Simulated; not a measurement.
## The stack of Zr2NF2 MXene under 2H-WS2, upper layer turned by 180° under a gate

Wanted: Fermi level and gate voltage of the stack of Zr2NF2 MXene under 2H-WS2, upper layer turned by 180° as it is charged.

Program: an electronic-structure code. Level of theory: plane-wave DFT, PBEsol-D3(BJ), built-in PAW. Results are calculated unless marked as measured.

## Step 1: Starting point

The cell holds 8 atoms: 2 F, 2 Zr, 1 N, 2 S and 1 W. Its edges and angles: a = 3.199 Å, b = 3.199 Å, c = 53.010 Å, α = 90.0°, β = 90.0°, γ = 120.0°. Regions: layer 1: Zr2NF2 MXene, 5 atoms (2 F, 2 Zr and 1 N); layer 2: 2H-WS2, 3 atoms (2 S and 1 W). Vacuum lies along c.

## Step 2: Relaxing the slab

The starting cell is a guess, so the in-plane lattice and the atoms are relaxed first, with the slab cut off from its images along the normal.

File input.yaml:

```yaml
crystal:
  lattice:
    - [3.19875, 0.0, 0.0]
    - [-1.599375, 2.7701987604, 0.0]
    - [0.0, 0.0, 53.0096997928]
  atoms:
    - { symbol: F, position: [0.3333333333, 0.6666666667, 0.396153913] }
    - { symbol: Zr, position: [0.6666666667, 0.3333333333, 0.4163860593], spin: 1.0 }
    - { symbol: "N", position: [0.0, 0.0, 0.440335257] }
    - { symbol: Zr, position: [0.3333333333, 0.6666666667, 0.4642844546], spin: 1.0 }
    - { symbol: F, position: [0.6666666667, 0.3333333333, 0.4845166009] }
    - { symbol: S, position: [0.0, 0.0, 0.5382803463] }
    - { symbol: W, position: [0.3333333333, 0.6666666667, 0.5710632166] }
    - { symbol: S, position: [0.0, 0.0, 0.603846087] }
  periodic: [true, true, false]
magnetization:
  spin_polarized: true
kpoints:
  mp_grid: { grid: [12, 12, 1] }
hamiltonian:
  xc: pbesol
  dispersion: d3bj
scf:
  occupations: { method: fermi_dirac, width: 0.05 }
  convergence: { dr2_threshold: 1.0e-09 }
relax:
  f_tol: 0.004
  max_steps: 90
  cell: {}
output:
  write_potential: true
  write_density: true
  volumetric_format: npy
```

Started as:

```sh
dft run input.yaml --threads 4 --pin off --max-ram 12288MiB --backend cpu --events-out ev --progress --plain --runs-dir out
```

Numbers of over 12 decimals in the logs are rounded to 6 here.

Log:

```text
Warning: relax.cell: scf.convergence.dr2_threshold = 1e-9 eV is looser than the 1.81238430807e-10 eV advised for a relaxation that steers and ends on the stress (1e-10 eV for each atom of the cell: 8, times the square of relax.cell.stress_2d_tol = 0.05 N/m over 21.0 Å (the atoms' height at the walk's start and 5 Å past either face), 2.380e-2 GPa, over a crystal's default 0.05). What an SCF threshold leaves in a stress goes as its square root, and in the free energy as the threshold itself, and one threshold admits the most on a small cell: [figures from the program's tests cut] Set scf.convergence.dr2_threshold to 1.81238430807e-10 eV or tighter. [rest of the remark cut]
Engine: dft, x86_64-unknown-linux-gnu
Pseudopotentials: kind: paw
Pseudopotential: F, paw, valence charge 7, recommended cutoff 420 eV (normal), F.paw
Pseudopotential: Zr, paw, valence charge 12, recommended cutoff 420 eV (normal), Zr.paw
Pseudopotential: N, paw, valence charge 5, recommended cutoff 420 eV (normal), N.paw
Pseudopotential: S, paw, valence charge 6, recommended cutoff 420 eV (normal), S.paw
Pseudopotential: W, paw, valence charge 14, recommended cutoff 420 eV (normal), W.paw
Functional definition: PBEsol
  exchange = pbesol_x
  correlation = pbesol_c
Crystal: 8 atoms, lattice volume = 469.728 Å³
Basis set: ecut = 420 eV, 9285 PW (Γ), exchange–correlation on 48×48×720 points (8 copies of the dense FFT grid, shifted against one another)
Bands: 44, of which v1, the nominal top of the filled ones, is band 35 counted from 1 (34 counted from 0)
Symmetry: 6 space group operations
Space group: P3m1 (ITA 156), of the structure as read, at distance tolerance 7.8e-5 Å
Magnetic group: BNS 156.49 (UNI 1279), of the structure as read, at distance tolerance 7.8e-5 Å
k-points: 19 of 144 (time reversal used)
Non-local potential: F, projectors of the file, l = 0: 2, l = 1: 2, l = 2: 1
Non-local potential: Zr, projectors of the file, l = 0: 3, l = 1: 2, l = 2: 2, l = 3: 2
Non-local potential: N, projectors of the file, l = 0: 2, l = 1: 2, l = 2: 1
Non-local potential: S, projectors of the file, l = 0: 2, l = 1: 2, l = 2: 2
Non-local potential: W, projectors of the file, l = 0: 3, l = 1: 2, l = 2: 2, l = 3: 1
PAW form: soft (Blöchl's): semilocal exchange-correlation on the pseudo side does not see the compensation charge
PAW frozen core: F, regenerated for the run's functional, and the local potential with it (the file was generated under x = pbe(κ = 0.804, μ = 0.219515), c = pbe(β = 0.066725))
PAW frozen core: Zr, regenerated for the run's functional, and the local potential with it (the file was generated under x = pbe(κ = 0.804, μ = 0.219515), c = pbe(β = 0.066725))
PAW frozen core: N, regenerated for the run's functional, and the local potential with it (the file was generated under x = pbe(κ = 0.804, μ = 0.219515), c = pbe(β = 0.066725))
PAW frozen core: S, regenerated for the run's functional, and the local potential with it (the file was generated under x = pbe(κ = 0.804, μ = 0.219515), c = pbe(β = 0.066725))
PAW frozen core: W, regenerated for the run's functional, and the local potential with it (the file was generated under x = pbe(κ = 0.804, μ = 0.219515), c = pbe(β = 0.066725))
PAW one-centre angular grid: F, 110 points (default); XC on 64 Gauss nodes
PAW one-centre angular grid: Zr, 590 points (default); XC on 64 Gauss nodes
PAW one-centre angular grid: N, 110 points (default); XC on 64 Gauss nodes
PAW one-centre angular grid: S, 110 points (default); XC on 64 Gauss nodes
PAW one-centre angular grid: W, 590 points (default); XC on 64 Gauss nodes
Starting moments: Σ|m| = 2 μB on 2 of 8 sites
Initial wavefunctions: pseudopotential atomic-orbital guess
Functional: x = pbesol(κ = 0.804, μ = 0.123457), c = pbesol(β = 0.046)
SCF iter   1: F=—  HF=-22277.841907 eV  |F-HF|=—  |Δ(HF+E_count)|=         —  Δρ=2.43e-2 (↑2.43e-2 ↓2.34e-2)  dr2=1.99e1  dr2_m=1.56e-1  M=0.609 μB ∫|m|=0.692 μB  β_m=0.30  ethr=3.10e-3  ⟨swp⟩=13.8  Hψ=11895  notcnv=0
Mixer restart at iter 1: flushing history
preconditioner: auto → Resta (q_TF=auto, 1.982 Å⁻¹)  ε∞=2.2  [insulator: Δε(μ)=0.132 eV  Ē_g=9.832 eV  σ=0.050 eV  W_gap=0.57  n_scr=32 (ndim 8)  ℏωp=11.0 eV  f_vac=0.726  D(μ)=1.73/eV (n_scr^D=12)  ε∞_Penn≈2.2  vacuum switching on, ρ_ref=7.0e-3 e/Å³]
spin=Collinear: Resta preconditioning applied to the charge; magnetization (m = ρ↑ − ρ↓) channel mixes plain (no charge-response kernel on spin).
SCF iter   2: F=—  HF=-22274.571189 eV  |F-HF|=—  |Δ(HF+E_count)|=    3.27e0  Δρ=1.30e-2 (↑1.30e-2 ↓9.34e-3)  dr2=6.87e1  dr2_m=9.64e-2  M=0.475 μB ∫|m|=0.575 μB  β_m=0.25  ethr=3.10e-3  ⟨swp⟩=4.5  Hψ=3952  notcnv=0  defer=116  recentre
preconditioner: auto → LDOS  [metal: Δε(μ)=0.049 eV  Ē_g=9.261 eV  σ=0.050 eV  W_gap=0.23  n_scr=32 (ndim 8)  ℏωp=11.0 eV  f_vac=0.727  D(μ)=3.63/eV (n_scr^D=18)]
spin=Collinear: LDOS preconditioning applied to the charge; magnetization (m = ρ↑ − ρ↓) channel mixes plain (no charge-response kernel on spin).
SCF iter   3: F=—  HF=-22273.924886 eV  |F-HF|=—  |Δ(HF+E_count)|=   6.46e-1  Δρ=1.06e-2 (↑1.06e-2 ↓9.96e-3)  dr2=3.61e0  dr2_m=8.40e-2  M=0.465 μB ∫|m|=0.556 μB  β_m=0.44  ethr=3.10e-3  ⟨swp⟩=3.8  Hψ=2939  notcnv=0  defer=49
SCF iter   4: F=—  HF=-22273.617165 eV  |F-HF|=—  |Δ(HF+E_count)|=   3.08e-1  Δρ=6.46e-3 (↑6.46e-3 ↓4.65e-3)  dr2=1.75e1  dr2_m=1.96e-2  M=0.312 μB ∫|m|=0.374 μB  β_m=0.38  ethr=3.10e-3  ⟨swp⟩=4.7  Hψ=3875  notcnv=0  defer=63  recentre
SCF iter   5: F=—  HF=-22273.363109 eV  |F-HF|=—  |Δ(HF+E_count)|=   2.54e-1  Δρ=4.09e-3 (↑4.09e-3 ↓3.37e-3)  dr2=2.55e-1  dr2_m=2.34e-2  M=0.204 μB ∫|m|=0.276 μB  β_m=0.61  ethr=3.10e-3  ⟨swp⟩=3.0  Hψ=2481  notcnv=0  defer=44
SCF iter   6: F=—  HF=-22273.418507 eV  |F-HF|=—  |Δ(HF+E_count)|=         —  Δρ=1.28e-3 (↑1.28e-3 ↓7.74e-4)  dr2=2.54e-1  dr2_m=1.89e-3  M=0.018 μB ∫|m|=0.052 μB  β_m=0.61  ethr=3.70e-4  ⟨swp⟩=4.7  Hψ=3795  notcnv=0  defer=53
SCF iter   7: F=—  HF=-22273.412438 eV  |F-HF|=—  |Δ(HF+E_count)|=   6.07e-3  Δρ=4.32e-4 (↑4.32e-4 ↓2.59e-4)  dr2=6.16e-2  dr2_m=2.05e-4  M=0.007 μB ∫|m|=0.031 μB  β_m=0.71  ethr=3.69e-4  ⟨swp⟩=3.1  Hψ=2093  notcnv=0  defer=49
SCF iter   8: F=—  HF=-22273.412513 eV  |F-HF|=—  |Δ(HF+E_count)|=   7.50e-5  Δρ=2.03e-4 (↑1.70e-4 ↓2.03e-4)  dr2=1.13e-2  dr2_m=5.17e-5  M=0.003 μB ∫|m|=0.016 μB  β_m=0.86  ethr=8.93e-5  ⟨swp⟩=2.9  Hψ=2657  notcnv=0  defer=46
[...]
relax step  12: F+E_penalty+E_count = -22274.90506862 eV  Δ(F+E_penalty+E_count) = -9.554e-5 eV  max|allowed force component| = 2.483e-3 eV/Å  Δτ_max = 0.0011 Å  P = +0.001 N/m  Ω = 460.552 Å³  energy of the carried Pulay correction = +8.826e-5 eV  fix = [c, alpha, beta]  reactions: c +0.000 N/m  (8 SCF iters, accepted)
iter 1 solved again at ethr=4.08e-7 eV; its pass at ethr=3.10e-3 eV (dr2=2.81e-4 eV) is discarded
SCF iter   1: F=—  HF=-22274.905148 eV  |F-HF|=—  |Δ(HF+E_count)|=         —  Δρ=1.22e-6 (↑1.18e-6 ↓1.22e-6)  dr2=8.83e-9  dr2_m=1.47e-11  M=0.000 μB ∫|m|=0.000 μB  β_m=0.65  ethr=4.08e-7  ⟨swp⟩=6.9  Hψ=20350  notcnv=0
eigensolver tolerance schedule: the retry pair's looser diagonalisation over-reported the residual by 31853.51 of it (diagonalisation noise at an unbounded share of the residual, at the tolerance the schedule requests for it); recorded, not acted on — ethr = c·dr2/N_el stays at c = 1.0e-1
preconditioner: auto → LDOS  [metal: Δε(μ)=0.071 eV  Ē_g=9.212 eV  σ=0.050 eV  W_gap=0.34  n_scr=30 (ndim 8)  ℏωp=11.1 eV  f_vac=0.740  D(μ)=1.39/eV (n_scr^D=12)]
spin=Collinear: LDOS preconditioning applied to the charge; magnetization (m = ρ↑ − ρ↓) channel mixes plain (no charge-response kernel on spin).
SCF iter   2: F=—  HF=-22274.904983 eV  |F-HF|=—  |Δ(HF+E_count)|=   1.65e-4  Δρ=1.02e-6 (↑1.02e-6 ↓9.92e-7)  dr2=1.32e-8  dr2_m=3.60e-12  M=0.000 μB ∫|m|=0.000 μB  β_m=0.30  ethr=1.28e-11  ⟨swp⟩=7.8  Hψ=8506  notcnv=0
SCF iter   3: F=—  HF=-22274.904983 eV  |F-HF|=—  |Δ(HF+E_count)|=  8.88e-10  Δρ=4.38e-7 (↑4.38e-7 ↓4.20e-7)  dr2=1.71e-9  dr2_m=4.81e-12  M=0.000 μB ∫|m|=0.000 μB  β_m=0.39  ethr=1.28e-11  ⟨swp⟩=2.4  Hψ=2554  notcnv=0
SCF iter   4: F=—  HF=-22274.904983 eV  |F-HF|=—  |Δ(HF+E_count)|=  1.82e-10  Δρ=2.86e-7 (↑2.86e-7 ↓2.74e-7)  dr2=1.08e-9  dr2_m=2.99e-12  M=0.000 μB ∫|m|=0.000 μB  β_m=0.48  ethr=2.48e-12  ⟨swp⟩=3.6  Hψ=3359  notcnv=0
SCF iter   5: F=—  HF=-22274.904983 eV  |F-HF|=—  |Δ(HF+E_count)|=  2.00e-10  Δρ=1.59e-7 (↑1.50e-7 ↓1.59e-7)  dr2=1.19e-9  dr2_m=9.65e-13  M=0.000 μB ∫|m|=0.000 μB  β_m=0.38  ethr=1.45e-12  ⟨swp⟩=18.1  Hψ=14317  notcnv=0
SCF iter   6: F=-22274.904983 eV  HF=-22274.904983 eV  |F-HF|=2.29e-10  |Δ(HF+E_count)|=  3.27e-10  Δρ=1.73e-7 (↑1.67e-7 ↓1.73e-7)  dr2=3.58e-10  dr2_m=2.33e-13  M=0.000 μB ∫|m|=0.000 μB  ethr=1.45e-12  ⟨swp⟩=9.2  Hψ=11352  notcnv=0
the starting moments were not kept: the SCF closed with an absolute magnetisation of 7.0e-7 μB, where they sum to 2 μB in size (2 sites). That is at most 0.1 of that sum. Measured as dr2_m measures the in/out step, that magnetisation stands 5.9e-14 eV from none, at or under the dr2_threshold of 1.0e-9 eV: it is no larger than a step whose dr2_m would equal this threshold.
SCF 13 converged in 6 iterations: F = -22274.904983 eV  dr2 = 3.58e-10
relax step  13: F+E_penalty+E_count = -22274.90498334 eV  Δ(F+E_penalty+E_count) = +8.528e-5 eV  max|allowed force component| = 2.463e-3 eV/Å  Δτ_max = 0.0000 Å  P = -0.000 N/m  Ω = 460.552 Å³  fix = [c, alpha, beta]  reactions: c -0.000 N/m  stress off target by 7.55e-5 N/m on what of the cell is left free  SCF on the basis re-selected at this cell (its energy is not comparable with the rows above)  (6 SCF iters)
basis re-selected at this cell: Δ(F+E_penalty+E_count) = +8.528e-5 eV, ΔP = -0.001 N/m vs the last step (what re-selecting the basis moved, of the pressure what is left beyond the Pulay correction that the steps carried, after the strain that the cell walked since its last selection, with what the two solves' SCF thresholds leave and, on support functions, any second-order correction that the steps lacked; it is no m [...]
WARN: The output density's exchange-correlation potential varies sharply where the density is thin. Do not read a vacuum level from v_tot or v_xc, or from such a field of the output density. On a cell that repeats whose density bears no net charge and no dipole along the vacuum's axis use v_es (v_loc + v_h of the components); under efield.dipole_correction with no amplitude use v_es + v_field, which holds any externa [...]
SCF converged after 6 iterations
Magnetization: 0.0000 μB (34.5000 up, 34.5000 down)
Absolute magnetization: 0.0000 μB (∫|ρ↑−ρ↓|, with the PAW one-centre terms)
Spin contamination: 0.0000 ħ² per cell (⟨S²⟩ above its minimum at these occupations)
Per-site moments (μB) at R_I (Å): [(-3.1926489489955976e-8, 0.938276), (1.0945615895117576e-7, 0.904878), (-1.262929629884432e-7, 0.904498), (3.184919846511622e-8, 0.904498), (-7.307827387295148e-9, 0.932402), (7.671922552993472e-10, 0.988500), (-3.0981526185695956e-9, 0.988500), (2.1879843074739307e-9, 0.990317)]
Free energy (F): -22274.904983 eV
Harris-Foulkes:  -22274.904983 eV  (|F-HF|=2.29e-10)
Internal energy: -22274.893460 eV  (E = F + TS)
E sigma→0 (E₀):  -22274.899222 eV
Entropy (-TS):   -0.011524 eV (-1.440 meV/atom)
Fermi energy:    -3.804514 eV
--- Per-component energies (eV) ---
  E_band       = -1588.297561
  E_kinetic    = 1888.670532
  E_local      = -457826.992621  (includes V_loc(G=0)·N_el)
  E_nonlocal   = 414.990502
  E_hartree    = 227733.425265
  E_xc         = -1001.557816
  E_vxc        = -1081.431466  (∫ρ·V_xc dr)
  E_paw        = -15914.033735  (= ΣΔE_a)
  E_vpaw       = -450.391177  (= ΣTr[D̂ρ^β])
  E_aug_tail   = 0.004135  (compensation charges beyond the density's cutoff)
  E_ewald      = 222431.877052
  E_disp       = -2.066889  (pairwise vdW)
  E_core_change = 0.790116  (= ΣΔE_core)
  E_smearing   = -0.011524  (= −TS)
  E_closure    = -0.000000  (closes the sum)
  Σ components = -22274.904983   (vs F -22274.904983, Δ=0.00e0)
--- Forces (eV/Å), atoms counted from 1 ---
  atom   1  F      0.00000000     0.00000000     0.00012995
  atom   2  Zr     0.00000000    -0.00000000     0.00156606
  atom   3  N     -0.00000000     0.00000000     0.00021826
  atom   4  Zr     0.00000000     0.00000000    -0.00246326
  atom   5  F      0.00000000    -0.00000000     0.00029126
  atom   6  S     -0.00000000     0.00000000    -0.00237418
  atom   7  W      0.00000000    -0.00000000     0.00143020
  atom   8  S      0.00000000     0.00000000     0.00120028
  max |Σ_I F_I| component: 1.44e-6 eV/Å
--- 2D stress c σ (N/m, compression-positive) ---
       -0.000075      -0.000000      -0.000000
       -0.000000      -0.000075      -0.000000
       -0.000000      -0.000000      -0.000000
  P = ½ c Tr σ = -0.0001 N/m
--- Band table (eV; the first three rows and the last of 38) ---
  k-point 0 ↑: bands = [... 31 lower, -7.2541, -5.5813, -4.2376, -4.2376, -4.1888, -2.6612, -2.6612, -2.5238, ... 5 higher]
  k-point 1 ↑: bands = [... 31 lower, -6.9772, -5.6465, -4.5965, -4.1224, -4.0771, -2.7666, -2.7496, -2.5546, ... 5 higher]
  k-point 2 ↑: bands = [... 31 lower, -6.9383, -5.9348, -5.2835, -3.9026, -3.6132, -3.1626, -2.7919, -2.7563, ... 5 higher]
  k-point 18 ↓: bands = [... 31 lower, -7.9315, -5.5979, -4.0004, -3.7794, -3.6267, -3.5976, -2.1656, -1.9534, ... 5 higher]
  the weakly bound empty levels are not read free of the cell's end (no_gap_told)
--- Relaxed structure (11 steps of the walk, 10 accepted, 2 SCFs on fresh bases) ---
  F+E_penalty+E_count = -22274.90498334 eV   max|allowed force component| = 2.463e-3 eV/Å   (the final SCF, on the basis selected at the relaxed cell)
  cell:  # Å, volume = 460.5519 Å³
    - [3.167352, -2.323938486099862e-18, 0]
    - [-1.583676, 2.743007, 0]
    - [0, 0, 53.0096997928]
  atoms:
    - { symbol: F, position: [0.333333, 0.666667, 0.394339] }
    - { symbol: Zr, position: [0.666667, 0.333333, 0.419857] }
    - { symbol: N, position: [-1.8503717076816117e-17, -2.255140518769469e-17, 0.442714] }
    - { symbol: Zr, position: [0.333333, 0.666667, 0.465539] }
    - { symbol: F, position: [0.666667, 0.333333, 0.490603] }
    - { symbol: S, position: [-1.8503717076816696e-17, -2.2551405187698498e-17, 0.538013] }
    - { symbol: W, position: [0.333333, 0.666667, 0.567229] }
    - { symbol: S, position: [-1.8503717076816696e-17, -2.2551405187698498e-17, 0.596573] }
```

The job ended after 4.2 min (4 threads of Intel Xeon 6975P-C (Granite Rapids), shared host; peak memory 1.4 GiB; 16 min of CPU time).

Relaxation path:

```
step  energy less that of the first step (eV)  largest force component (eV/Å)  volume (Å³)
   1                                   0.0000                          4.7130       469.73
   2                                  -1.3632                          0.7865       467.32
   3                                  -1.4889                          0.1600       461.03
   4                                  -1.4889                          0.2019       459.29
   5                                  -1.4960                          0.0226       460.71
   6                                  -1.4960                          0.0219       460.67
   7                                  -1.4963                          0.0108       460.73
   8                                  -1.4963                          0.0056       460.74
   9                                  -1.4963                          0.0047       460.74
  10                                  -1.4963                          0.0007       460.73
 11*                                  -1.4925                          0.0012       460.73
  12                                  -1.4926                          0.0025       460.55
 13*                                  -1.4925                          0.0025       460.55
```

Relaxation steps marked * repeat the geometry before them on a plane-wave basis chosen anew for their cell, so energy and pressure can jump there. Relaxation step 4 was tried and not accepted.

Forces are held to the 6 operations that the run works with; a distortion that breaks them can't arise in this run.

| cell as run | before | after | change |
| --- | --- | --- | --- |
| a (Å) | 3.199 | 3.167 | -1.0 % |
| b (Å) | 3.199 | 3.167 | -1.0 % |

The atoms that moved most (Å, along periodic axes as changes of fractional coordinates times the final cell, across vacuum about the mean position):

```csv
atom,dx,dy,dz,length
S8,0.000,0.000,-0.386,0.386
F5,0.000,0.000,0.323,0.323
W7,0.000,0.000,-0.203,0.203
Zr2,0.000,0.000,0.184,0.184
N3,0.000,0.000,0.126,0.126
F1,0.000,0.000,-0.096,0.096
Zr4,0.000,0.000,0.067,0.067
S6,0.000,0.000,-0.014,0.014
```

This step gave:

```yaml
energy_at_zero_smearing: -22274.8992 eV
```

The lattice constant a goes from 3.199 to 3.167 Å.

(Continued in part 2 of 3.)

[Logs are printed without paths, hosts, clocks, repeated set-up lines and the standing remarks that a program may print on its own settings, such as how far it seeks lower states.]

[Hosts, paths, dates, database ids (printed as entryN), source tags and the programs' standing remarks are cut or masked in the printed files.]

[Maps of the electrostatic potential energy from the program leave out the sawtooth potential of an applied field or a dipole correction, so their vacuum need not be flat; planar profiles and work functions include it.]
